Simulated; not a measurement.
# What other settings do to the phonons of InH (model cell, started as NiAs type)

Which inputs matter for the phonons of InH (model cell, started as NiAs type), and which break the run?

Calculated with an electronic-structure code; DFT PBEsol, scalar-relativistic, plane waves, PAW.

The structure was built from a prototype and need not be the compound's stable phase.

## 1. Starting point

The structure is hexagonal, space group P6_3/mmc (No. 194). Conventional cell: a = 3.326 Å, b = 3.326 Å, c = 6.241 Å, α = 90.00°, β = 90.00°, γ = 120.00°. In has 6 H at 2.47 Å nearest. Nearest to H lie 6 In at 2.47 Å. Farther neighbours are not listed.

## 2. Zone-centre response

The cell comes from relaxations at this level that are not shown. The zone centre comes first: it holds the modes that light can see, as far as symmetry allows. No field response is asked, since the mesh shows no gap.

Contents of input.yaml:

```yaml
crystal:
  lattice:
    - [3.325888386, -2.5922e-06, 0.0]
    - [-1.6629419481, 2.8803051285, 0.0]
    - [0.0, 0.0, 6.2413504719]
  atoms:
    - { symbol: In, position: [0.0, 0.0, 0.0] }
    - { symbol: In, position: [0.0, 0.0, 0.5] }
    - { symbol: H, position: [0.3333333333, 0.6666666667, 0.25] }
    - { symbol: H, position: [0.6666666667, 0.3333333333, 0.75] }
kpoints:
  mp_grid: { grid: [12, 12, 6] }
hamiltonian:
  xc: pbesol
scf:
  occupations: { method: methfessel_paxton, width: 0.15 }
output:
  eigenvalues: true
phonons:
  method: dfpt
```

The run is started by

```console
> dft run input.yaml --threads 4 --pin off --max-ram 7168MiB --backend cpu --events-out ev --progress --plain --runs-dir out
```

Numbers of over 12 decimals in the logs are rounded to 6 here.

What it wrote:

```text
Engine: dft, aarch64-unknown-linux-gnu
Pseudopotentials: kind: paw
Pseudopotential: In, paw, valence charge 13, recommended cutoff 420 eV (normal), In.paw
Pseudopotential: H, paw, valence charge 1, recommended cutoff 420 eV (normal), H.paw
Functional definition: PBEsol
  exchange = pbesol_x
  correlation = pbesol_c
Crystal: 4 atoms, lattice volume = 59.789 Å³
Basis set: ecut = 420 eV, 1185 PW (Γ), exchange–correlation on 48×48×96 points (8 copies of the dense FFT grid, shifted against one another)
Bands: 18, of which v1, the nominal top of the filled ones, is band 14 counted from 1 (13 counted from 0)
Symmetry: 24 space group operations
k-points: 242 of 864 (irreducible under 2 space group operations, time reversal used)
Non-local potential: In, projectors of the file, l = 0: 2, l = 1: 2, l = 2: 2, l = 3: 2
Non-local potential: H, projectors of the file, l = 0: 2, l = 1: 1
PAW form: soft (Blöchl's): semilocal exchange-correlation on the pseudo side does not see the compensation charge
PAW frozen core: In, regenerated for the run's functional, and the local potential with it (the file was generated under x = pbe(κ = 0.804, μ = 0.219515), c = pbe(β = 0.066725))
PAW one-centre angular grid: In, 590 points (default); XC on 64 Gauss nodes
PAW one-centre angular grid: H, 110 points (default); XC on 64 Gauss nodes
Initial density: superposition of atomic densities (neutral atoms: chi_scale 0, normalization atom), corrected by the library's trained network
Initial wavefunctions: pseudopotential atomic-orbital guess
Functional: x = pbesol(κ = 0.804, μ = 0.123457), c = pbesol(β = 0.046)
SCF iter   1: F=—  HF=-11080.237807 eV  |F-HF|=—  |Δ(HF+E_count)|=         —  Δρ=9.16e-3  dr2=4.61e-2  ethr=1.77e-3  ⟨swp⟩=5.4  Hψ=20440  notcnv=0
preconditioner: auto → Kerker (q_TF=auto, 2.404 Å⁻¹)  [metal: Δε(μ)=0.020 eV  Ē_g=14.823 eV  σ=0.150 eV  W_gap=0.11  n_scr=22 (ndim 8)  ℏωp=25.4 eV  f_vac=0.000  D(μ)=1.03/eV (n_scr^D=2)]
SCF iter   2: F=—  HF=-11080.224268 eV  |F-HF|=—  |Δ(HF+E_count)|=   1.35e-2  S|Δr|=    0.00e0  Δρ=4.48e-3  dr2=1.23e-2  ethr=1.65e-4  ⟨swp⟩=1.0  Hψ=6292  notcnv=0
SCF iter   3: F=—  HF=-11080.220410 eV  |F-HF|=—  |Δ(HF+E_count)|=   3.86e-3  S|Δr|=    0.00e0  Δρ=7.42e-4  dr2=2.39e-4  ethr=4.38e-5  ⟨swp⟩=2.5  Hψ=6879  notcnv=0
SCF iter   4: F=—  HF=-11080.220428 eV  |F-HF|=—  |Δ(HF+E_count)|=   1.77e-5  S|Δr|=    0.00e0  Δρ=2.59e-4  dr2=5.14e-5  ethr=8.55e-7  ⟨swp⟩=2.4  Hψ=7488  notcnv=0
SCF iter   5: F=—  HF=-11080.220441 eV  |F-HF|=—  |Δ(HF+E_count)|=   1.26e-5  S|Δr|=    0.00e0  Δρ=1.71e-4  dr2=1.25e-5  ethr=1.84e-7  ⟨swp⟩=1.0  Hψ=4316  notcnv=0
SCF iter   6: F=—  HF=-11080.220438 eV  |F-HF|=—  |Δ(HF+E_count)|=   2.17e-6  S|Δr|=    0.00e0  Δρ=3.02e-5  dr2=4.65e-7  ethr=4.46e-8  ⟨swp⟩=2.1  Hψ=6969  notcnv=0
SCF iter   7: F=—  HF=-11080.220438 eV  |F-HF|=—  |Δ(HF+E_count)|=   1.96e-7  S|Δr|=    0.00e0  Δρ=7.76e-6  dr2=1.91e-8  ethr=1.66e-9  ⟨swp⟩=2.0  Hψ=7575  notcnv=0
SCF iter   8: F=—  HF=-11080.220438 eV  |F-HF|=—  |Δ(HF+E_count)|=   5.33e-9  S|Δr|=    0.00e0  Δρ=1.37e-6  dr2=5.85e-10  ethr=6.83e-11  ⟨swp⟩=2.0  Hψ=6791  notcnv=0
SCF iter   9: F=-11080.220438 eV  HF=-11080.220438 eV  |F-HF|=1.82e-12  |Δ(HF+E_count)|=  1.91e-10  S|Δr|=    0.00e0  Δρ=7.60e-8  dr2=2.91e-12  ethr=1.00e-12  ⟨swp⟩=5.6  Hψ=21799  notcnv=0
SCF 1 converged in 9 iterations: F = -11080.220438 eV  dr2 = 2.91e-12
  greatest PAW one-centre occupation: 0.983 electrons in one spin orbital (limit 2), on the In atom at site 1 (counted from 0), in its partial waves of l = 2
DFPT response loops at Γ: preconditioner auto → Kerker (q_TF=auto, 2.404 Å⁻¹) (partly filled bands, converged f_vac=0.000); β = 1.00, the filter's whole step (`scf.mixing.beta` (0.50) is not read by the response loops under this deck's `scf.mixing.preconditioner`; to damp them name `kerker` or `kerker_dos`, under which they read `scf.mixing.beta`, and type it under 1.00, their step now; both keys bind the ground state too); Broyden in place of MSR1
SCF converged after 9 iterations
Stability not checked: this state was not tested for a lower state beside it, because cold or Methfessel-Paxton smearing, or corrected tetrahedra, fill the levels in a way that the test cannot read (fill_not_monotonic; see scf.lower_state_search)
Free energy (F): -11080.220438 eV
Harris-Foulkes:  -11080.220438 eV  (|F-HF|=1.82e-12)
Internal energy: -11080.220287 eV  (E = F + TS)
E sigma→0 (E₀):  -11080.220400 eV
Entropy (-TS):   -0.000151 eV (-0.038 meV/atom)
Fermi energy:    9.023594 eV
--- Per-component energies (eV) ---
  E_band       = -69.992339
  E_kinetic    = 507.546114
  E_local      = -2258.347278  (includes V_loc(G=0)·N_el)
  E_nonlocal   = 737.705801
  E_hartree    = 881.798061
  E_xc         = -445.217925
  E_vxc        = -223.094991  (∫ρ·V_xc dr)
  E_paw        = -8163.193947  (= ΣΔE_a)
  E_vpaw       = -597.396287  (= ΣTr[D̂ρ^β])
  E_aug_tail   = -0.001851  (compensation charges beyond the density's cutoff)
  E_ewald      = -2340.981067
  E_core_change = 0.471805  (= ΣΔE_core)
  E_smearing   = -0.000151  (= −TS)
  E_closure    = 0.000000  (closes the sum)
  Σ components = -11080.220438   (vs F -11080.220438, Δ=0.00e0)
--- Band table (eV; the first three rows and the last of 242) ---
  k-point 0: bands = [... 10 lower, -1.2283, 2.6958, 3.1684, 12.4961, 14.7712, 14.9720, 17.0456, 17.0456]
  k-point 1: bands = [... 10 lower, -1.1164, 1.6389, 4.4321, 11.5284, 14.8418, 15.3237, 17.1880, 17.1880]
  k-point 2: bands = [... 10 lower, -0.7780, 0.6013, 6.0820, 9.7542, 15.0363, 15.4739, 17.6054, 17.6054]
  k-point 241: bands = [... 10 lower, 3.3001, 3.3001, 7.2943, 7.2943, 9.4965, 9.4965, 12.2243, 12.2243]
--- Phonons (Γ-DFPT): 4 representative perturbations + reference, on 242 of 864 k-points (Σ response iterations 14) ---
  k mesh reduced under 2 symmetry operations, with k and −k counted as one. Each operation leaves every solved perturbation unchanged. A smaller set is not used because it would not reduce the number of displacements times k-points to solve
  ASR residual: 3.087e-5 → 0.000e0 eV/Å²; symmetrization residual: 1.811e-5 eV/Å²
  ASR residual per site (eV/Å²): 3.09e-5 3.09e-5 4.60e-6 4.60e-6
  Γ frequencies (cm⁻¹): -556.82 -336.92 -327.93 -327.93 -228.26 -228.26 -42.26 -42.26 0.00 0.00 0.00 131.93
  non-analytic LO–TO correction: not included (Born effective charges unavailable; polar crystals: no LO–TO splitting at Γ)
```

The job ended after 38 s (4 threads of Arm Neoverse V1, shared host; peak memory 1.1 GiB; 2.4 min of CPU time).

This step gave:

- volume per atom: 14.95 Å³
- gap on the k-mesh: 0 eV
- sum-rule residual before enforcement: 3.09e-5 eV/Å²
- point group: 6/mmm
- highest optical mode at the zone centre (no LO-TO term): 131.9 cm⁻¹
- lowest optical zone-centre mode: -556.8 cm⁻¹

Patterns of degenerate modes are one choice out of their space. The modes at Γ (shares of kinetic energy by element, %) (negative means imaginary):

| mode | frequency (cm⁻¹) | symmetry | In % | H % |
| --- | --- | --- | --- | --- |
| 1 | -556.8 | B1g | 0 | 100 |
| 2 | -336.9 | A2u | 1 | 99 |
| 3 | -327.9 | E1u | 1 | 99 |
| 4 | -327.9 | E1u | 1 | 99 |
| 5 | -228.3 | E2g | 0 | 100 |
| 6 | -228.3 | E2g | 0 | 100 |
| 7 | -42.3 | E2u | 100 | 0 |
| 8 | -42.3 | E2u | 100 | 0 |
| 9 | 0.0 | acoustic | 99 | 1 |
| 10 | 0.0 | acoustic | 99 | 1 |
| 11 | 0.0 | acoustic | 99 | 1 |
| 12 | 131.9 | B2u | 100 | 0 |

Displacements in mode 1 (-556.8 cm⁻¹), the largest set to 1:
```
In1  0.00  0.00  0.00
In2  0.00  0.00  0.00
H3   0.00  0.00  1.00
H4   0.00  0.00 -1.00
```

Displacements in mode 12 (131.9 cm⁻¹), the largest set to 1:
```
In1  0.00  0.00  1.00
In2  0.00  0.00 -1.00
H3   0.00  0.00  0.00
H4   0.00  0.00  0.00
```

Before it was imposed, the acoustic sum rule was missed by 3.1e-5 eV/Å². Small misses are needed for a sound result but don't prove that mesh and cutoff are converged. The lowest optical mode is imaginary, 556.8i cm⁻¹, so the energy falls along it.

## 3. Response at finite wavevector

The mesh has a single point along some directions, so zone-edge points there are not solved. Linear response on a 3×3×1 q mesh gives force constants as far as a supercell of that size would.

Changes to input.yaml since step 2:

```diff
@@ -20 +20,9 @@
   method: dfpt
+  qmesh: [3, 3, 1]
+  temperatures: { t_max: 1000, t_step: 50 }
+  qpath:
+    path:
+      - [[0.0, 0.0, 0.0], [0.5, 0.0, 0.0], [0.33333333, 0.33333333, 0.0], [0.0, 0.0, 0.0], [0.0, 0.0, 0.5], [0.5, 0.0, 0.5], [0.33333333, 0.33333333, 0.5], [0.0, 0.0, 0.5]]
+      - [[0.5, 0.0, 0.5], [0.5, 0.0, 0.0]]
+      - [[0.33333333, 0.33333333, 0.5], [0.33333333, 0.33333333, 0.0]]
+    npoints: 10
```

What it wrote:

```text
[...]
Crystal: 4 atoms, lattice volume = 59.789 Å³
Basis set: ecut = 420 eV, 1185 PW (Γ), exchange–correlation on 48×48×96 points (8 copies of the dense FFT grid, shifted against one another)
Bands: 18, of which v1, the nominal top of the filled ones, is band 14 counted from 1 (13 counted from 0)
Symmetry: 24 space group operations
k-points: 76 of 864
[...]
SCF iter   1: F=—  HF=-11080.237810 eV  |F-HF|=—  |Δ(HF+E_count)|=         —  Δρ=9.16e-3  dr2=4.61e-2  ethr=1.77e-3  ⟨swp⟩=5.4  Hψ=6443  notcnv=0
[...]
SCF iter   9: F=-11080.220438 eV  HF=-11080.220438 eV  |F-HF|=3.64e-12  |Δ(HF+E_count)|=  1.95e-10  S|Δr|=    0.00e0  Δρ=1.15e-7  dr2=7.74e-12  ethr=1.00e-12  ⟨swp⟩=5.3  Hψ=6998  notcnv=0
SCF 1 converged in 9 iterations: F = -11080.220438 eV  dr2 = 7.74e-12
[...]
phonons: the bands overlap, so this run is a metal and interpolates without the dipole-dipole term. If the crystal is really an insulator or semiconductor, its LO-TO splitting is missing
NSCF: frozen V_eff on 76 k-points
[...]
DFPT response loops at q = (0, 0, 0) (fractional): preconditioner auto → Kerker (q_TF=auto, 2.404 Å⁻¹) (partly filled bands, converged f_vac=0.000); β = 1.00, the filter's whole step (`scf.mixing.beta` (0.50) is not read by the response loops under this deck's `scf.mixing.preconditioner`; to damp them name `kerker` or `kerker_dos`, under which they read `scf.mixing.beta`, and type it under 1.00, their step now; both keys bind the ground state too); Broyden in place of MSR1
[...]
SCF converged after 9 iterations
[...]
Free energy (F): -11080.220438 eV
[...]
Internal energy: -11080.220287 eV  (E = F + TS)
E sigma→0 (E₀):  -11080.220400 eV
Entropy (-TS):   -0.000151 eV (-0.038 meV/atom)
Fermi energy:    9.023595 eV
[...]
--- Band table (eV; the first three rows and the last of 76) ---
  k-point 0: bands = [... 10 lower, -1.2283, 2.6958, 3.1684, 12.4961, 14.7712, 14.9720, 17.0456, 17.0456]
  k-point 1: bands = [... 10 lower, -1.1164, 1.6389, 4.4321, 11.5284, 14.8418, 15.3237, 17.1880, 17.1880]
  k-point 2: bands = [... 10 lower, -0.7780, 0.6013, 6.0820, 9.7542, 15.0363, 15.4739, 17.6054, 17.6054]
  k-point 75: bands = [... 10 lower, 5.0412, 5.0412, 5.9067, 5.9067, 8.2960, 8.2960, 13.3807, 13.3807]
--- Phonons (Γ-DFPT): 4 representative perturbations + reference (Σ response iterations 14) ---
  ASR residual: 6.188e-5 → 0.000e0 eV/Å²; symmetrization residual: 8.775e-7 eV/Å²
  ASR residual per site (eV/Å²): 6.19e-5 6.19e-5 5.71e-5 5.71e-5
[...]
--- Phonons (arbitrary-q DFPT): 3 irreducible q on the 3×3×1 mesh ---
  q = [0.0000, 0.0000, 0.0000] (star 1, of the zone-centre solve; hermiticity 4.52e-7, symmetrization 1.45e-8): -556.82 -336.92 -327.93 -327.93 -228.27 -228.27 -42.26 -42.26 -0.00 -0.00 -0.00 131.93
  q = [0.0000, 0.3333, 0.0000] (star 6, 6 solved perturbations in 3660 linear systems a pass and spin channel, the states on 864 of 864 k-point pairs; hermiticity 2.13e-7, symmetrization 6.59e-8): -684.63 -570.98 -484.58 -350.37 -338.23 -147.05 -43.30 -24.81 53.25 80.53 99.36 123.12
[...]
sum rule: each row above includes the acoustic sum rule's correction from the zone centre's row sums; it moved no ω² by more than (3.92 cm⁻¹)²
  mesh force constants: q→R imaginary residual 0.00e0; ASR residual 6.188e-5 → 0.000e0 eV/Å²; symmetrization residual 2.665e-15 eV/Å²
  interpolated dispersion: 93 rows × 12 modes
  density of states and harmonic sums: on the 21×21×10 q-mesh, interpolated from the force constants of a 3×3×1 supercell (no non-analytic term)
  largest difference from the sums on the solved wave vectors: F 3.64e-1 eV, S 4.73e-4 and C_V 1.12e-4 eV/K
  zero-point energy: 0.023517 eV/cell   skipped modes (ω ≤ 0): 2006, of them read as no rigid motion or as one in doubt: 2003 (6.839e0 modes/cell left out, lowest -684.63 cm⁻¹)   left out of the sums: 5.70e-1 of the cell's modes: C_V's classical limit lies that fraction below 3 k_B per atom; for a crystal, a wire or a layer, F and S can be off by more, and a phonons.interpolated_qmesh denser along its periods is the remedy for the sampling
```

Run time: 3.7 min. Hardware: 4 threads; peak memory 2.4 GiB.

This step gave:

```yaml
sum_rule_residual_before_enforcement: 6.19e-5 eV/Å²
lowest_mode_on_the_q_mesh_acoustic_modes_at_gamma_apart: -684.6 cm⁻¹
highest_frequency_at_a_solved_wavevector_no_lo_to_term_at_gamma: 131.9 cm⁻¹
```

Frequencies (cm⁻¹) solved at each irreducible wavevector; negative means imaginary. Frequencies by wavevector, by row:

| q in reciprocal lattice units | star | mode 1 | mode 2 | mode 3 | mode 4 | mode 10 | mode 11 | mode 12 |
| --- | --- | --- | --- | --- | --- | --- | --- | --- |
| 0 0 0 | 1 | -556.8 | -336.9 | -327.9 | -327.9 | 0 | 0 | 131.9 |
| 0 0.3333 0 | 6 | -684.6 | -571 | -484.6 | -350.4 | 80.5 | 99.4 | 123.1 |
| 0.3333 0.3333 0 | 2 | -600.7 | -533.5 | -461.9 | -461.9 | 91 | 91 | 116.8 |

Symmetry leaves 3 wavevectors to solve. The lowest mode among them, the acoustic zeros apart, lies at q = (0, 0.333, 0) and is imaginary, 684.6i cm⁻¹, so the energy falls along it.

## 4. Test: fixed occupations

The change under test: fixed occupations. Fixed occupations suit insulators. Against the base run the input also has a 2×2×1 q mesh and a cap on SCF iterations.

Changes to input.yaml since step 3:

```diff
@@ -15,3 +15,4 @@
 scf:
-  occupations: { method: methfessel_paxton, width: 0.15 }
+  occupations: { method: fixed }
+  max_iter: 50
 output:
@@ -20,3 +21,3 @@
   method: dfpt
-  qmesh: [3, 3, 1]
+  qmesh: [2, 2, 1]
   temperatures: { t_max: 1000, t_step: 50 }
```

What it wrote:

```text
Engine: dft, aarch64-unknown-linux-gnu
Pseudopotentials: kind: paw
Pseudopotential: In, paw, valence charge 13, recommended cutoff 420 eV (normal), In.paw
Pseudopotential: H, paw, valence charge 1, recommended cutoff 420 eV (normal), H.paw
Functional definition: PBEsol
  exchange = pbesol_x
  correlation = pbesol_c
Crystal: 4 atoms, lattice volume = 59.789 Å³
Basis set: ecut = 420 eV, 1185 PW (Γ), exchange–correlation on 48×48×96 points (8 copies of the dense FFT grid, shifted against one another)
Bands: 18, of which v1, the nominal top of the filled ones, is band 14 counted from 1 (13 counted from 0)
Symmetry: 24 space group operations
k-points: 76 of 864
Non-local potential: In, projectors of the file, l = 0: 2, l = 1: 2, l = 2: 2, l = 3: 2
Non-local potential: H, projectors of the file, l = 0: 2, l = 1: 1
PAW form: soft (Blöchl's): semilocal exchange-correlation on the pseudo side does not see the compensation charge
PAW frozen core: In, regenerated for the run's functional, and the local potential with it (the file was generated under x = pbe(κ = 0.804, μ = 0.219515), c = pbe(β = 0.066725))
PAW one-centre angular grid: In, 590 points (default); XC on 64 Gauss nodes
PAW one-centre angular grid: H, 110 points (default); XC on 64 Gauss nodes
Initial density: superposition of atomic densities (neutral atoms: chi_scale 0, normalization atom), corrected by the library's trained network
Initial wavefunctions: pseudopotential atomic-orbital guess
Functional: x = pbesol(κ = 0.804, μ = 0.123457), c = pbesol(β = 0.046)
SCF iter   1: F=—  HF=-11079.423115 eV  |F-HF|=—  |Δ(HF+E_count)|=         —  Δρ=6.41e-3  dr2=1.91e-2  ethr=1.77e-3  ⟨swp⟩=4.6  Hψ=5533  notcnv=0  defer=133
preconditioner: auto → Resta (q_TF=auto, 2.404 Å⁻¹)  ε∞=3.9  [insulator: Δε(μ)=0.000 eV  Ē_g=14.827 eV  n_scr=22 (ndim 8)  ℏωp=25.4 eV  f_vac=0.000  ε∞_Penn≈3.9]
SCF iter   2: F=—  HF=-11079.417782 eV  |F-HF|=—  |Δ(HF+E_count)|=   5.33e-3  Δρ=3.23e-3  dr2=4.26e-3  ethr=6.81e-5  ⟨swp⟩=2.0  Hψ=2117  notcnv=0  defer=151
SCF iter   3: F=—  HF=-11079.417141 eV  |F-HF|=—  |Δ(HF+E_count)|=   6.41e-4  Δρ=4.67e-4  dr2=1.11e-4  ethr=1.52e-5  ⟨swp⟩=3.0  Hψ=2588  notcnv=0  defer=151
SCF iter   4: F=—  HF=-11079.417125 eV  |F-HF|=—  |Δ(HF+E_count)|=   1.64e-5  Δρ=2.26e-4  dr2=1.83e-5  ethr=3.98e-7  ⟨swp⟩=2.0  Hψ=2432  notcnv=0  defer=151
SCF iter   5: F=—  HF=-11079.417123 eV  |F-HF|=—  |Δ(HF+E_count)|=   1.36e-6  Δρ=6.47e-5  dr2=1.51e-6  ethr=6.55e-8  ⟨swp⟩=2.6  Hψ=2472  notcnv=0  defer=1
SCF iter   6: F=—  HF=-11079.417122 eV  |F-HF|=—  |Δ(HF+E_count)|=   1.17e-6  Δρ=8.52e-6  dr2=2.67e-8  ethr=5.41e-9  ⟨swp⟩=2.6  Hψ=2406  notcnv=0
SCF iter   7: F=—  HF=-11079.417122 eV  |F-HF|=—  |Δ(HF+E_count)|=   4.32e-9  Δρ=3.16e-7  dr2=5.11e-11  ethr=9.54e-11  ⟨swp⟩=2.0  Hψ=2420  notcnv=0
SCF iter   8: F=-11079.417122 eV  HF=-11079.417122 eV  |F-HF|=0.00e0  |Δ(HF+E_count)|=  1.64e-11  Δρ=7.44e-8  dr2=2.11e-12  ethr=1.00e-12  ⟨swp⟩=7.6  Hψ=8082  notcnv=0
SCF 1 converged in 8 iterations: F = -11079.417122 eV  dr2 = 2.11e-12
[...]
NSCF: frozen V_eff on 76 k-points
NSCF: frozen V_eff on 436 k-points
DFPT response loops at q = (0, 0, 0) (fractional): preconditioner auto → none (the input reference at scf.mixing.eps_inf says where Resta's filter doesn't serve); β = 0.50; Broyden in place of MSR1
NSCF: frozen V_eff on 872 k-points
Step failed. What follows is not a result of the run: it is the report of the last solve that finished, which converged after 8 SCF iterations.
Free energy (F): -11079.417122 eV
Harris-Foulkes:  -11079.417122 eV  (|F-HF|=0.00e0)
Internal energy: -11079.417122 eV  (E = F + TS)
E sigma→0 (E₀):  -11079.417122 eV
Fermi energy:    12.740522 eV
--- Per-component energies (eV) ---
  E_band       = -68.494710
  E_kinetic    = 509.415631
  E_local      = -2259.540963  (includes V_loc(G=0)·N_el)
  E_nonlocal   = 737.542008
  E_hartree    = 881.464659
  E_xc         = -446.575519
  E_vxc        = -224.666284  (∫ρ·V_xc dr)
  E_paw        = -8161.211681  (= ΣΔE_a)
  E_vpaw       = -594.172349  (= ΣTr[D̂ρ^β])
  E_aug_tail   = -0.001995  (compensation charges beyond the density's cutoff)
  E_ewald      = -2340.981067
  E_core_change = 0.471805  (= ΣΔE_core)
  E_smearing   = -0.000000  (= −TS)
  E_closure    = 0.000000  (closes the sum)
  Σ components = -11079.417122   (vs F -11079.417122, Δ=0.00e0)
--- Band table (eV; the first three rows and the last of 76) ---
  k-point 0: bands = [... 10 lower, -1.1645, 2.8466, 3.1659, 12.7405, 14.9399, 15.0094, 17.0643, 17.0643]
  k-point 1: bands = [... 10 lower, -1.0522, 1.7192, 4.5020, 11.7054, 15.0102, 15.4333, 17.2063, 17.2063]
  k-point 2: bands = [... 10 lower, -0.7125, 0.6730, 6.1672, 9.8820, 15.2036, 15.6265, 17.6223, 17.6223]
  k-point 75: bands = [... 10 lower, 5.2283, 5.2283, 5.9133, 5.9133, 8.3086, 8.3086, 13.4577, 13.4577]
End of that report.
Error: the response at this wavevector couples the highest filled band at k = (0, 0, 0) (solve channel 0), 12.740522 eV, to an empty band under it a wavevector away, 7.982316 eV, and its solver takes only pairs whose filled levels lie under their empty ones. Fill the bands by a smearing (scf.occupations.method), at a wavevector that carries the k mesh onto itself
```

The job ended after 35 s (4 threads; peak memory 1.2 GiB).

The run ended with an error after its SCF cycle had converged; no result of it is taken.

The fault put into the input: fixed occupations on a metal.

[end of part 1 of 2]

[Logs are printed without paths, hosts, clocks, repeated set-up lines and the standing remarks that a program may print on its own settings, such as how far it seeks lower states.]

[Hosts, paths, dates, database ids (printed as entryN), source tags and the programs' standing remarks are cut or masked in the printed files.]
